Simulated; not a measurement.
**SrHfO3 (001), cubic perovskite: a film clamped to its substrate**

A thin film takes the in-plane lattice of its substrate and is free along the normal. How do the free axis and the stress follow the misfit? The strained cell has c along the film normal; unstrained it is a = 4.1064 Å, b = 4.1064 Å, c = 4.1064 Å, α = 90.00°, β = 90.00°, γ = 90.00°, with 5 atoms. The symmetry of the cell is held, so distortions that would lower it, which this phase may prefer, aren't tested.

Calculated with an electronic-structure code, PBEsol, PAW files of the set soft_1, cutoff 600 eV, Fermi–Dirac smearing 0.02 eV, k-mesh 7×7×7, no spin polarisation, no spin-orbit coupling.

Relaxed positions at 0 %:

```csv
atom,x,y,z
Hf,0.5000,0.5000,0.5000
Sr,0.0000,0.0000,0.0000
O,0.5000,0.5000,0.0000
O,0.5000,0.0000,0.5000
O,0.0000,0.5000,0.5000
```

| ε∥ (%) | a (Å) | c (Å) | ε⊥ (%) | σ (GPa, tension positive) |
| --- | --- | --- | --- | --- |
| −3 | 3.9832 | 4.1608 | 1.325 | −14.52 |
| −2 | 4.0243 | 4.1417 | 0.858 | −9.14 |
| 0 | 4.1064 | 4.1064 | 0.000 | 0.01 |
| 1 | 4.1475 | 4.0899 | −0.403 | 3.87 |
| 2 | 4.1886 | 4.0748 | −0.769 | 7.32 |
| 3 | 4.2296 | 4.0605 | −1.118 | 10.39 |

**Question.** A film of this kind shows the reflection with d = c/4 at 2θ = 96.697° (Cu Kα1, λ = 1.5406 Å). What are its in-plane strain and stress?

Least squares with y = y0 + y1 ε + y2 ε² (ε in %) gives ε⊥ = −0.003 + (−0.4072) ε + (0.0119) ε² and σ = −0.01 + (4.139) ε + (−0.228) ε² GPa. The linear terms put the ratio of free to applied strain at −0.407 and the biaxial modulus at 414 GPa.

Bragg's law gives c = 4λ/(2 sin θ) = 4.1237 Å, so ε⊥ = 0.419 %. Solving the quadratic for the root near zero gives ε∥ = −1.01 % and σ = −4.41 GPa. The run was made at −1 % and its stress is −4.31 GPa.

For a cubic crystal strained in (001), ε⊥/ε∥ = −R with R = 2C12/C11, the modulus is C11 + C12 − 2C12²/C11 = C11(1 + R/2 − R²/2), so C11 = 369 GPa and C12 = 75 GPa.

The negative ε² term means that the crystal stiffens in compression and softens in tension.

Measured cost of this study's runs, whether or not they are used above (PBEsol, SrHfO3, 5 atoms, k-mesh 7×7×7, cutoff 600 eV), all on 4 threads of Arm Neoverse N1, shared host:

| run | runs | wall time |
| --- | --- | --- |
| cell relaxation | 1 | 11 s |
| cell relaxation and bands | 7 | 19 to 34 s each |

[Logs are printed without paths, hosts, clocks, repeated set-up lines and the standing remarks that a program may print on its own settings, such as how far it seeks lower states.]
